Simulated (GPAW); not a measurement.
# 1 ML Fe on Ir(111), fcc site, 1 substrate layers: cost and accuracy of the plane-wave cutoff, part 2 of 2

Aim: see how far moments and order energies of 1 ML Fe on Ir(111), fcc site, 1 substrate layers move with the plane-wave cutoff, and what each rung costs.

GPAW 26.7.0; PBE; plane waves with GPAW's PAW setups, scalar-relativistic.

So far, largest spin moment in the augmentation sphere (μB): step 2 (rung 1 (250 eV), start ferro +) 2.87; step 4 (rung 2 (325 eV), start ferro +) 2.88; step 5 (rung 2 (325 eV), start antiferro q=(0,1/2,0) +-) 2.78; step 6 (rung 3 (400 eV), start ferro +) 2.88; step 7 (rung 3 (400 eV), start antiferro q=(0,1/2,0) +-) 2.79.

### Step 8. Rung 4 (500 eV), start ferro +

order1.py

```python
import json
import numpy as np
from ase import Atoms
from ase.parallel import paropen, parprint
from gpaw import GPAW

atoms = Atoms(['Ir', 'Fe'],
    cell=[[2.709068, 0.0, 0.0],
         [-1.354534, 2.346121, 0.0],
         [0.0, 0.0, 16.095099]],
    scaled_positions=[[0.0, 0.0, 0.434915],
         [0.666667, 0.333333, 0.565085]],
    pbc=True,
    magmoms=[0.0, 2.8])
atoms.calc = GPAW(mode={'name': 'pw', 'ecut': 500},
    xc='PBE',
    kpts={'size': (12, 12, 1), 'gamma': True},
    occupations={'name': 'fermi-dirac', 'width': 0.1},
    convergence={'density': 1e-05, 'energy': 1e-05},
    maxiter=200,
    symmetry={'tolerance': 1e-4},
    txt='order1.txt')
e = atoms.get_potential_energy(force_consistent=True)
res = {'free_energy': e, 'energy_sigma0': atoms.get_potential_energy(), 'fermi_energy': atoms.calc.get_fermi_level()}
res['moments'] = atoms.get_magnetic_moments().tolist()
res['total'] = atoms.get_magnetic_moment()
parprint('site moments (muB):', np.round(res['moments'], 3))
parprint(f"total moment: {res['total']:.3f} muB")
parprint(f'free energy: {e:.6f} eV')
atoms.calc.write('order1.gpw')
with paropen('results.json', 'w') as f:
    json.dump(res, f)
```

On the command line:

```console
OMP_NUM_THREADS=1 mpirun -n 2 gpaw python order1.py > order1.log
```

Numbers of over 12 decimals in the logs are rounded to 6 here.

Output:

```text
site moments (muB): [0.145 2.885]
total moment: 3.152 muB
free energy: -16.787536 eV

--- order1.txt ---
Input parameters:
  mode=PW(ecut=500),
  convergence={'density': 1e-05, 'energy': 1e-05},
  kpts=MonkhorstPack(size=(12, 12, 1), gamma=True),
  maxiter=200,
  occupations=Occupations(name='fermi-dirac', width=0.1),
  symmetry=Symmetry(tolerance=0.0001),
  xc=XC(name='PBE')

Diagonalizing LCAO Hamiltonian
[...]
|          6 |        -3.332 |     1.000 |        -3.101 |     1.000 |
|          7 |        -3.332 |     1.000 |        -2.189 |     1.000 |
[...]
|         16 |         4.077 |     0.000 |         4.238 |     0.000 |
|         17 |         4.445 |     0.000 |         4.587 |     0.000 |
|         18 |         6.104 |     0.000 |         6.223 |     0.000 |
|         19 |         7.193 |     0.000 |         7.421 |     0.000 |

No gap
No difference between direct/indirect transitions

[key lines of the parts left out:]
Free energy:     -16.787536
Converged in 17 steps
dipole moment: (-2.717210, -9.769334, 0.032199)  # |e|*Ang
Fermi level: -0.436
```

Wall time 20 s (2 MPI ranks of Arm Neoverse V2, shared host); peak memory 0.42 GiB; 39 s of CPU time.

Read from the output:

- magnetization: 3.152 μB
- final state: ferromagnetic
- largest moment: 2.885 μB

The largest moment is that of rung 3, at 1.1 times its CPU time.

### Step 9. Rung 4 (500 eV), start antiferro q=(0,1/2,0) +-

order2.py

```python
import json
import numpy as np
from ase import Atoms
from ase.parallel import paropen, parprint
from gpaw import GPAW

atoms = Atoms(['Ir', 'Ir', 'Fe', 'Fe'],
    cell=[[2.709068, 0.0, 0.0],
         [-2.709068, 4.692242, 0.0],
         [0.0, 0.0, 16.095099]],
    scaled_positions=[[0.0, 0.0, 0.434915],
         [0.0, 0.5, 0.434915],
         [0.666667, 0.1666665, 0.565085],
         [0.666667, 0.6666665, 0.565085]],
    pbc=True,
    magmoms=[0.0, 0.0, 2.8, -2.8])
atoms.calc = GPAW(mode={'name': 'pw', 'ecut': 500},
    xc='PBE',
    kpts={'size': (12, 6, 1), 'gamma': True},
    occupations={'name': 'fermi-dirac', 'width': 0.1},
    convergence={'density': 1e-05, 'energy': 1e-05},
    maxiter=200,
    symmetry={'tolerance': 1e-4},
    txt='order2.txt')
e = atoms.get_potential_energy(force_consistent=True)
res = {'free_energy': e, 'energy_sigma0': atoms.get_potential_energy(), 'fermi_energy': atoms.calc.get_fermi_level()}
res['moments'] = atoms.get_magnetic_moments().tolist()
res['total'] = atoms.get_magnetic_moment()
parprint('site moments (muB):', np.round(res['moments'], 3))
parprint(f"total moment: {res['total']:.3f} muB")
parprint(f'free energy: {e:.6f} eV')
atoms.calc.write('order2.gpw')
with paropen('results.json', 'w') as f:
    json.dump(res, f)
```

On the command line:

```console
OMP_NUM_THREADS=1 mpirun -n 2 gpaw python order2.py > order2.log
```

Output:

```text
site moments (muB): [ 0.021 -0.021  2.789 -2.789]
total moment: 0.000 muB
free energy: -33.522177 eV

--- order2.txt ---
Input parameters:
  mode=PW(ecut=500),
  convergence={'density': 1e-05, 'energy': 1e-05},
  kpts=MonkhorstPack(size=(12, 6, 1), gamma=True),
  maxiter=200,
  occupations=Occupations(name='fermi-dirac', width=0.1),
  symmetry=Symmetry(tolerance=0.0001),
  xc=XC(name='PBE')

[...]
|         17 |        -2.259 |     1.000 |        -2.259 |     1.000 |
[...]
|         27 |         0.834 |     0.000 |         0.834 |     0.000 |
|         28 |         1.180 |     0.000 |         1.180 |     0.000 |
|         29 |         1.388 |     0.000 |         1.388 |     0.000 |
|        ... |               |           |               |           |
|         31 |         4.205 |     0.000 |         4.205 |     0.000 |

No gap
No difference between direct/indirect transitions

[key lines of the parts left out:]
Free energy:     -33.522177
Converged in 20 steps
dipole moment: (-5.455708, -19.536102, 0.052201)  # |e|*Ang
Fermi level: -0.412
```

The job ended after 2.5 min (2 MPI ranks; peak memory 0.72 GiB; 5.1 min of CPU time).

This step gave:

```yaml
magnetization: 0 μB
final_state: antiferromagnetic
largest_moment: 2.789 μB
```

This start lies +26.4 meV a seeded atom from the first, a change of +1.6 meV since rung 3; its largest moment is 2.79 μB.

### Step 10. Rung 5 (650 eV), start ferro +

order1.py is the script of step 8 with these lines changed:

```diff
@@ -14,3 +14,3 @@
     magmoms=[0.0, 2.8])
-atoms.calc = GPAW(mode={'name': 'pw', 'ecut': 500},
+atoms.calc = GPAW(mode={'name': 'pw', 'ecut': 650},
     xc='PBE',
```

On the command line:

```console
OMP_NUM_THREADS=1 mpirun -n 2 gpaw python order1.py > order1.log
```

Output:

```text
site moments (muB): [0.145 2.885]
total moment: 3.152 muB
free energy: -16.808781 eV

--- order1.txt ---
Input parameters:
  mode=PW(ecut=650),
  convergence={'density': 1e-05, 'energy': 1e-05},
  kpts=MonkhorstPack(size=(12, 12, 1), gamma=True),
  maxiter=200,
  occupations=Occupations(name='fermi-dirac', width=0.1),
  symmetry=Symmetry(tolerance=0.0001),
  xc=XC(name='PBE')

Diagonalizing LCAO Hamiltonian
[...]
|          6 |        -3.332 |     1.000 |        -3.101 |     1.000 |
|          7 |        -3.332 |     1.000 |        -2.189 |     1.000 |
[...]
|         16 |         4.081 |     0.000 |         4.248 |     0.000 |
|         17 |         4.449 |     0.000 |         4.590 |     0.000 |
|         18 |         6.124 |     0.000 |         6.242 |     0.000 |
|         19 |         7.198 |     0.000 |         7.430 |     0.000 |

No gap
No difference between direct/indirect transitions

[key lines of the parts left out:]
Free energy:     -16.808781
Converged in 17 steps
dipole moment: (-2.723425, -9.766894, 0.032207)  # |e|*Ang
Fermi level: -0.436
```

Run time: 26 s. Hardware: 2 MPI ranks; peak memory 0.49 GiB; 53 s of CPU time.

This step gave:

```
magnetization  : 3.152 μB
final state    : ferromagnetic
largest moment : 2.885 μB
```

The largest moment is that of rung 4, at 1.3 times its CPU time.

### Step 11. Rung 5 (650 eV), start antiferro q=(0,1/2,0) +-

order2.py is the script of step 9 with these lines changed:

```diff
@@ -16,3 +16,3 @@
     magmoms=[0.0, 0.0, 2.8, -2.8])
-atoms.calc = GPAW(mode={'name': 'pw', 'ecut': 500},
+atoms.calc = GPAW(mode={'name': 'pw', 'ecut': 650},
     xc='PBE',
```

On the command line:

```console
OMP_NUM_THREADS=1 mpirun -n 2 gpaw python order2.py > order2.log
```

Output:

```text
site moments (muB): [ 0.021 -0.021  2.789 -2.789]
total moment: -0.000 muB
free energy: -33.564455 eV

--- order2.txt ---
Input parameters:
  mode=PW(ecut=650),
  convergence={'density': 1e-05, 'energy': 1e-05},
  kpts=MonkhorstPack(size=(12, 6, 1), gamma=True),
  maxiter=200,
  occupations=Occupations(name='fermi-dirac', width=0.1),
  symmetry=Symmetry(tolerance=0.0001),
  xc=XC(name='PBE')

[...]
|         17 |        -2.259 |     1.000 |        -2.259 |     1.000 |
[...]
|         27 |         0.834 |     0.000 |         0.834 |     0.000 |
|         28 |         1.180 |     0.000 |         1.180 |     0.000 |
|         29 |         1.387 |     0.000 |         1.387 |     0.000 |
|        ... |               |           |               |           |
|         31 |         4.211 |     0.000 |         4.211 |     0.000 |

No gap
No difference between direct/indirect transitions

[key lines of the parts left out:]
Free energy:     -33.564455
Converged in 22 steps
dipole moment: (-5.468212, -19.531253, 0.052214)  # |e|*Ang
Fermi level: -0.413
```

It took 3.7 min on 2 MPI ranks; peak memory 0.9 GiB; 7.4 min of CPU time.

This step gave:

| Property | Result |
| --- | --- |
| magnetization | 0 μB |
| final state | antiferromagnetic |
| largest moment | 2.789 μB |

This start lies +26.6 meV a seeded atom from the first, a change of +0.1 meV since rung 4; its largest moment is 2.79 μB.

### Step 12. Rung 6 (800 eV), start ferro +

order1.py is the script of step 10 with these lines changed:

```diff
@@ -14,3 +14,3 @@
     magmoms=[0.0, 2.8])
-atoms.calc = GPAW(mode={'name': 'pw', 'ecut': 650},
+atoms.calc = GPAW(mode={'name': 'pw', 'ecut': 800},
     xc='PBE',
```

On the command line:

```console
OMP_NUM_THREADS=1 mpirun -n 2 gpaw python order1.py > order1.log
```

Output:

```text
site moments (muB): [0.146 2.887]
total moment: 3.152 muB
free energy: -16.830676 eV

--- order1.txt ---
Input parameters:
  mode=PW(ecut=800),
  convergence={'density': 1e-05, 'energy': 1e-05},
  kpts=MonkhorstPack(size=(12, 12, 1), gamma=True),
  maxiter=200,
  occupations=Occupations(name='fermi-dirac', width=0.1),
  symmetry=Symmetry(tolerance=0.0001),
  xc=XC(name='PBE')

Diagonalizing LCAO Hamiltonian
[...]
|          6 |        -3.332 |     1.000 |        -3.100 |     1.000 |
|          7 |        -3.332 |     1.000 |        -2.189 |     1.000 |
[...]
|         16 |         4.079 |     0.000 |         4.252 |     0.000 |
|         17 |         4.453 |     0.000 |         4.593 |     0.000 |
|         18 |         6.138 |     0.000 |         6.262 |     0.000 |
|         19 |         7.196 |     0.000 |         7.431 |     0.000 |

No gap
No difference between direct/indirect transitions

[key lines of the parts left out:]
Free energy:     -16.830676
Converged in 17 steps
dipole moment: (-2.728261, -9.764143, 0.032253)  # |e|*Ang
Fermi level: -0.436
```

The job ended after 46 s (2 MPI ranks; peak memory 0.52 GiB; 92 s of CPU time).

This step gave:

```
magnetization  : 3.152 μB
final state    : ferromagnetic
largest moment : 2.887 μB
```

The largest moment is that of rung 5, at 1.8 times its CPU time.

### Step 13. Rung 6 (800 eV), start antiferro q=(0,1/2,0) +-

order2.py is the script of step 11 with these lines changed:

```diff
@@ -16,3 +16,3 @@
     magmoms=[0.0, 0.0, 2.8, -2.8])
-atoms.calc = GPAW(mode={'name': 'pw', 'ecut': 650},
+atoms.calc = GPAW(mode={'name': 'pw', 'ecut': 800},
     xc='PBE',
```

On the command line:

```console
OMP_NUM_THREADS=1 mpirun -n 2 gpaw python order2.py > order2.log
```

Output:

```text
site moments (muB): [ 0.021 -0.021  2.791 -2.791]
total moment: 0.000 muB
free energy: -33.607584 eV

--- order2.txt ---
Input parameters:
  mode=PW(ecut=800),
  convergence={'density': 1e-05, 'energy': 1e-05},
  kpts=MonkhorstPack(size=(12, 6, 1), gamma=True),
  maxiter=200,
  occupations=Occupations(name='fermi-dirac', width=0.1),
  symmetry=Symmetry(tolerance=0.0001),
  xc=XC(name='PBE')

[...]
|         17 |        -2.259 |     1.000 |        -2.259 |     1.000 |
[...]
|         27 |         0.833 |     0.000 |         0.833 |     0.000 |
|         28 |         1.180 |     0.000 |         1.180 |     0.000 |
|         29 |         1.387 |     0.000 |         1.387 |     0.000 |
|        ... |               |           |               |           |
|         31 |         4.210 |     0.000 |         4.210 |     0.000 |

No gap
No difference between direct/indirect transitions

[key lines of the parts left out:]
Free energy:     -33.607584
Converged in 20 steps
dipole moment: (-5.477896, -19.525778, 0.052330)  # |e|*Ang
Fermi level: -0.413
```

Run time: 5.8 min. Hardware: 2 MPI ranks; peak memory 1.2 GiB; 12 min of CPU time.

Read from the output:

| Quantity | Value |
| --- | --- |
| magnetization | 0 μB |
| final state | antiferromagnetic |
| largest moment | 2.791 μB |

This start lies +26.9 meV a seeded atom from the first, a change of +0.3 meV since rung 5; its largest moment is 2.79 μB.

### Step 14. An attempt with other settings

A slip in the input shows what the program catches and what it lets pass.

run.py

```python
import json
import numpy as np
from ase import Atoms
from ase.parallel import paropen, parprint
from gpaw import GPAW

atoms = Atoms(['Ir', 'Fe'],
    cell=[[2.709068, 0.0, 0.0],
         [-1.354534, 2.346121, 0.0],
         [0.0, 0.0, 16.095099]],
    scaled_positions=[[0.0, 0.0, 0.434915],
         [0.666667, 0.333333, 0.565085]],
    pbc=True,
    magmoms=[0.0, 2.8])
atoms.calc = GPAW(mode={'name': 'pw', 'ecut': 550},
    xc='PBE',
    kpts={'size': (12, 12, 1), 'gamma': True},
    occupations={'name': 'fermi-dirac', 'width': 0.1},
    convergence={'density': 1e-05, 'energy': 1e-05},
    nbands=2,
    maxiter=100,
    symmetry={'tolerance': 1e-4},
    txt='run.txt')
e = atoms.get_potential_energy(force_consistent=True)
res = {'free_energy': e, 'energy_sigma0': atoms.get_potential_energy(), 'fermi_energy': atoms.calc.get_fermi_level()}
res['moments'] = atoms.get_magnetic_moments().tolist()
res['total'] = atoms.get_magnetic_moment()
parprint('site moments (muB):', np.round(res['moments'], 3))
parprint(f"total moment: {res['total']:.3f} muB")
parprint(f'free energy: {e:.6f} eV')
atoms.calc.write('run.gpw')
with paropen('results.json', 'w') as f:
    json.dump(res, f)
```

On the command line:

```console
OMP_NUM_THREADS=1 mpirun -n 2 gpaw python run.py > run.log
```

Output:

```text
ValueError: Too few bands!  Electrons: 23.0, bands: 2
```

The job ended after 12 s (2 MPI ranks; peak memory 0.28 GiB).

The run ended with an error.

The program's message: “ValueError: Too few bands! Electrons: 23.0, bands: 2”

The fault put into the input: fewer bands than electrons.

There must be at least one state for every electron of the larger spin.

### Step 15. The rungs together

Ladder, by row:

| rung | cutoff (eV) | state from the first start | state from the second start | second less first (meV a seeded atom) | moment, first (μB) | moment, second (μB) | CPU time (s) |
| --- | --- | --- | --- | --- | --- | --- | --- |
| 1 | 250 | ferromagnetic | antiferromagnetic | 22.65 | 2.871 | 2.778 | 127.9 |
| 2 | 325 | ferromagnetic | antiferromagnetic | 24.96 | 2.877 | 2.782 | 201.7 |
| 3 | 400 | ferromagnetic | antiferromagnetic | 24.88 | 2.882 | 2.786 | 298.9 |
| 4 | 500 | ferromagnetic | antiferromagnetic | 26.45 | 2.885 | 2.789 | 343.9 |
| 5 | 650 | ferromagnetic | antiferromagnetic | 26.55 | 2.885 | 2.789 | 494.1 |
| 6 | 800 | ferromagnetic | antiferromagnetic | 26.88 | 2.887 | 2.791 | 791 |

### Step 16. Summary of results

* range of the moment in the table, first start: 2.87 to 2.89 μB
* range of CPU time: 2.1 min to 13 min
* range of the energy difference: 22.6 to 26.9 meV a seeded atom
* first rung from which all stay within 2 meV of the last: 4

**Reading.** From rung 4 on the result stays within 0.44 meV of the last rung, inside the margin of 2 meV set for it, at 43 % of the last rung's cost. The first start ends lower on every rung of the table; whether functional and cell give the true order is another question.

[Logs and program files are shortened in this print: banners, set-up blocks, solver, clock and traceback lines can be left out without a mark of their own.]

[Logs are printed without paths, hosts, clocks, repeated set-up lines and the standing remarks that a program may print on its own settings, such as how far it seeks lower states.]

[Hosts, paths, dates, database ids (printed as entryN), source tags and the programs' standing remarks are cut or masked in the printed files.]

[Where a cell is said to come from a database of computed structures, the database is the Materials Project.]
